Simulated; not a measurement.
# Scatterers in a linear Si chain, part 6 of 6

Which defect blocks the current most, and in which spin?

DFT RPBE, plane waves, PAW; relaxation of a chain's period (the session's first sound run).

So far, conductance of the junction (G₀): step 5 (transmission between the leads, spin collinear, defect one Si replaced by Ti) 1.15; step 9 (transmission between the leads, spin none, defect one atom moved sideways, not …) 2.40.

### 11. A repeat with changed settings

This step: DFT RPBE, plane waves, PAW; transmission of a junction in a chain; changed: output.transmission.temperature = 600.0, output.transmission.reduced_basis = false.

System of this step: linear Si chain, one Si replaced by Ti. The cell holds 15 atoms: 14 Si and 1 Ti. Its edges and angles: a = 7.500 Å, b = 7.500 Å, c = 34.499 Å, α = 90.0°, β = 90.0°, γ = 90.0°. Regions: held atoms, 8 atoms (8 Si); free atoms, 7 atoms (6 Si and 1 Ti). Vacuum lies along a and b. The structure's axis is c.

The atoms of the transmission run (one Si replaced by Ti) are kept and the input is varied, to see whether the result depends on it. The ELF is not written this time.

input.yaml reads:

```yaml
crystal:
  lattice:
    - [7.5, 0.0, 0.0]
    - [0.0, 7.5, 0.0]
    - [0.0, 0.0, 34.4989697394]
  atoms:
    - { symbol: Si, position: [0.5, 0.5, 0.0] }
    - { symbol: Si, position: [0.5, 0.5, 0.064962268], spin: -0.05 }
    - { symbol: Si, position: [0.5, 0.5, 0.129924536], spin: 0.08 }
    - { symbol: Si, position: [0.5, 0.5, 0.194886804], spin: -0.08 }
    - { symbol: Si, position: [0.5, 0.5, 0.2630755923], spin: 0.08 }
    - { symbol: Si, position: [0.5, 0.5, 0.3295609541] }
    - { symbol: Si, position: [0.5, 0.5, 0.3929669632] }
    - { symbol: Ti, position: [0.5, 0.5, 0.467518866], spin: 1.62 }
    - { symbol: Si, position: [0.5, 0.5, 0.5420707688] }
    - { symbol: Si, position: [0.5, 0.5, 0.6054767779] }
    - { symbol: Si, position: [0.5, 0.5, 0.6719621397], spin: 0.08 }
    - { symbol: Si, position: [0.5, 0.5, 0.740150928], spin: -0.08 }
    - { symbol: Si, position: [0.5, 0.5, 0.805113196], spin: 0.08 }
    - { symbol: Si, position: [0.5, 0.5, 0.870075464], spin: -0.05 }
    - { symbol: Si, position: [0.5, 0.5, 0.935037732] }
magnetization:
  spin_polarized: true
kpoints:
  mp_grid: { grid: [1, 1, 4] }
scf:
  occupations: { method: fermi_dirac, width: 0.05 }
hamiltonian:
  xc: rpbe
output:
  transmission:
    e_range: [-2, 2]
    de: 0.035
    kmesh: [1, 1]
    reduced_basis: false
    leads: [[14, 0]]
    temperature: 600.0
  dos: { projected: true, e_range: [-4, 3] }
  write_potential: true
  write_density: true
  volumetric_format: npy
```

Run with:

```
$ dft run input.yaml --threads 4 --pin off --max-ram 8192MiB --backend cpu --events-out ev --progress --plain --runs-dir out
```

Numbers of over 12 decimals in the logs are rounded to 6 here.

What it wrote:

```text
[...]
Crystal: 15 atoms, lattice volume = 1940.567 Å³
Basis set: ecut = 420 eV, 37955 PW (Γ)
Bands: 51, of which v1, the nominal top of the filled ones, is band 34 counted from 1 (33 counted from 0)
Symmetry: 16 space group operations
[...]
k-points: 3 of 4
[...]
Starting moments: Σ|m| = 2.2 μB on 9 of 15 sites
[...]
SCF iter   1: F=—  HF=-11417.751909 eV  |F-HF|=—  |Δ(HF+E_count)|=         —  Δρ=8.82e-3 (↑8.82e-3 ↓7.11e-3)  dr2=1.22e1  dr2_m=1.19e-1  M=1.360 μB ∫|m|=1.966 μB  β_m=0.30  ethr=3.10e-3  ⟨swp⟩=11.7  Hψ=1519  notcnv=0  defer=1
[...]
SCF iter  18: F=-11419.843902 eV  HF=-11419.843902 eV  |F-HF|=1.07e-8  |Δ(HF+E_count)|=   1.22e-8  Δρ=4.07e-7 (↑4.07e-7 ↓1.80e-7)  dr2=1.36e-8  dr2_m=9.39e-10  M=2.182 μB ∫|m|=5.422 μB  ethr=2.41e-11  ⟨swp⟩=3.2  Hψ=702  notcnv=0
SCF 1 converged in 18 iterations: F = -11419.843902 eV  dr2 = 1.36e-8
[...]
transmission: 11 of 104 steps passed
transmission: 23 of 104 steps passed
[...]
transmission: 104 of 104 steps passed
Symmetry: 8 space group operations
[...]
SCF iter   3: F=—  HF=-11419.830517 eV  |F-HF|=—  |Δ(HF+E_count)|=   1.90e-2  Δρ=4.40e-4 (↑4.40e-4 ↓1.10e-4)  dr2=2.28e-2  dr2_m=5.51e-4  M=2.193 μB ∫|m|=5.457 μB  ethr=1.47e-6  ⟨swp⟩=1.0  Hψ=1017  notcnv=0
[...]
SCF converged after 18 iterations
Magnetization: 2.1823 μB (35.0912 up, 32.9088 down)
Absolute magnetization: 5.4257 μB (∫|ρ↑−ρ↓|, with the PAW one-centre terms)
[...]
Per-site moments (μB) at R_I (Å): [(0.017262, 0.924467), (-0.057192, 0.924467), (0.078735, 0.924467), (-0.083661, 0.924467), (0.080710, 0.946142), (-0.000684049, 0.902320), (-0.041057, 0.902320), (1.613274, 1.060935), (-0.041057, 0.902320), (-0.000684049, 0.902320), (0.080710, 0.946142), (-0.083661, 0.924467), (0.078735, 0.924467), (-0.057192, 0.924467), (0.017262, 0.924467)]
Free energy (F): -11419.843902 eV
[...]
Internal energy: -11419.743494 eV  (E = F + TS)
E sigma→0 (E₀):  -11419.793698 eV
Entropy (-TS):   -0.100408 eV (-6.694 meV/atom)
Fermi energy:    -3.003002 eV
[...]
--- Band table (eV; the first three rows and the last of 6) ---
  k-point 0 ↑: bands = [... 30 lower, -3.5127, -3.5127, -3.3559, -3.3425, -2.8835, -2.8835, -2.8834, -2.7931, ... 13 higher]
  k-point 1 ↑: bands = [... 30 lower, -3.3925, -3.3925, -3.3559, -3.2148, -3.0147, -3.0147, -2.8834, -2.6414, ... 13 higher]
  k-point 2 ↑: bands = [... 30 lower, -3.3559, -3.3069, -3.3069, -3.1121, -3.1121, -3.0851, -2.8834, -2.4413, ... 13 higher]
  k-point 2 ↓: bands = [... 30 lower, -3.2376, -3.2376, -3.0376, -2.8316, -2.8316, -2.3571, -2.3571, -2.3360, ... 13 higher]
--- Transmission ---
  basis      : 497 plane waves across, 52 finite elements along
  points     : 1, standing for a mesh of 1 x 1
[...]
filled         : 17.3 meV over the level at which it is neutral
    channels       : 3.000000e0 up, 3.000000e0 down
[...]
junction   : crystal 0 to crystal 0, -0.42 to 31.84 Å
    transmission   : 2.132619e0 up, 2.210450e-1 down
    conductance    : 1.5107e14 S/m² at 600 K (1.5106e14 on every other energy)
[...]
resistance     : 2.4575e-3 Ω µm² beyond half of each lead's own
```

Wall time 12 min (4 threads of Arm Neoverse V2, shared host); peak memory 3.4 GiB; 46 min of CPU time.

This step gave:

```yaml
energy_at_zero_smearing: -11419.7937 eV
total_moment: 2.182 μB
absolute_moment: 5.426 μB
step_of_the_lead_s_hamiltonian: 153.4 meV
conductance_of_the_junction: 1.097 G₀
```

The transmission by energy, zero at the Fermi level:

```
energy (eV)  spin up  spin down
     -2.000        0          0
     -1.895        0          0
     -1.790        0          0
     -1.685        0          0
     -1.615        0          0
     -1.510        0          0
     -1.405        0          0
     -1.300   9.1e-5          0
     -1.195    0.252          0
     -1.160     1.36    0.00630
     -1.090     1.88     0.0583
     -1.055     1.95      0.170
     -0.985     1.52      0.795
     -0.915     1.67      0.298
     -0.810     1.72      0.188
     -0.705     1.65      0.208
     -0.600     2.03      0.255
     -0.530     2.23      0.274
     -0.495     2.07      0.272
     -0.390     1.33      0.242
     -0.285     1.08      0.216
     -0.215     1.13      0.208
     -0.110     1.52      0.207
     -0.005     2.13      0.221
      0.030     2.22      0.230
      0.100     2.12      0.259
      0.205     1.83      0.347
      0.310     1.79      0.522
      0.415     1.97      0.770
      0.485     2.12      0.905
      0.555     2.18      0.969
      0.590     2.17      0.973
      0.695     1.99      0.910
      0.800     1.79      0.819
      0.905     1.66      0.761
      1.010     1.61      0.754
      1.115     1.62      0.803
      1.185     1.64      0.870
      1.290     1.68       1.03
      1.395     1.73       1.26
      1.500     1.78       1.54
      1.605     1.85       1.82
      1.710     1.93       2.04
      1.815     2.04       2.16
      1.885     2.12       2.21
```

Open channels of the lead against energy, zero at the Fermi level:

```
energy (eV)  spin up  spin down
     -1.405        0          0
     -1.300        2          0
     -1.195        3          0
     -1.090        3          3
     -0.985        3          3
     -0.915        3          3
     -0.810        3          3
     -0.705        3          3
     -0.600        3          3
     -0.495        3          3
     -0.390        3          3
     -0.285        3          3
     -0.215        3          3
     -0.110        3          3
     -0.005        3          3
      0.100        3          3
      0.205        3          3
      0.310        3          3
      0.415        3          3
      0.485        3          3
      0.590        3          3
      0.695        3          3
      0.800        3          3
      0.905        3          3
      1.010        3          3
      1.115        3          3
      1.185        3          3
      1.290        3          3
      1.395        3          3
      1.500        3          3
      1.605        3          3
      1.710        3          3
      1.815        3          3
      1.885        3          3
```

It took 12 min against 3.1 min for the run it varies, and the conductance is 1.10 G₀ against 1.15 G₀.

Side by side:

```
                                                     quantity  this run  the run it varies  difference
  transmission at the energy nearest the Fermi level, spin up    2.1326             2.1326      5.6e-6
transmission at the energy nearest the Fermi level, spin down   0.22104            0.22105     -3.7e-7
                             conductance of the junction (G₀)    1.0967             1.1525     -0.0558
```

### 12. Results

| Quantity | Value |
| --- | --- |
| conductance of the perfect wire | 3.00 G₀ |
| conductance, one Si replaced by Ti | 1.15 G₀ |
| thermopower, one Si replaced by Ti | -9.76 μV/K |
| spin polarisation of T at the Fermi level, one Si replaced by Ti | 81.2 % |
| conductance, one atom moved sideways, not relaxed | 2.40 G₀ |
| thermopower, one atom moved sideways, not relaxed | -1.43 μV/K |

What this shows: The lowest conductance comes with one Si replaced by Ti (1.15 G₀) and the highest with one atom moved sideways, not relaxed (2.40 G₀). With one Si replaced by Ti, 38 % of the conductance of that run's own lead (3.00 G₀) is left. With one atom moved sideways, not relaxed, 80 % of the conductance of that run's own lead (3.00 G₀) is left. The transmission with two Si replaced by Ta, 2 periods apart was not obtained (refused). Transport is coherent and elastic here: the atoms are frozen, so scattering by vibrations plays no part. The free region is short: held atoms still bear up to 1.0 eV/Å after a relaxation. Spin-orbit coupling is left out, which matters for the bands of heavy atoms. No search over magnetic orders was made; another may lie lower. In 2 runs the program finds the step of the lead's Hamiltonian too large, so longer leads may change the transmission. One term of the program's error estimate for a conductance, of a junction or of the perfect wire, reaches 52 % in this session. The lead's cell of one atom keeps the chain straight and evenly spaced; a zigzag or dimerised form may lie lower.

[Logs are printed without paths, hosts, clocks, repeated set-up lines and the standing remarks that a program may print on its own settings, such as how far it seeks lower states.]

[Hosts, paths, dates, database ids (printed as entryN), source tags and the programs' standing remarks are cut or masked in the printed files.]
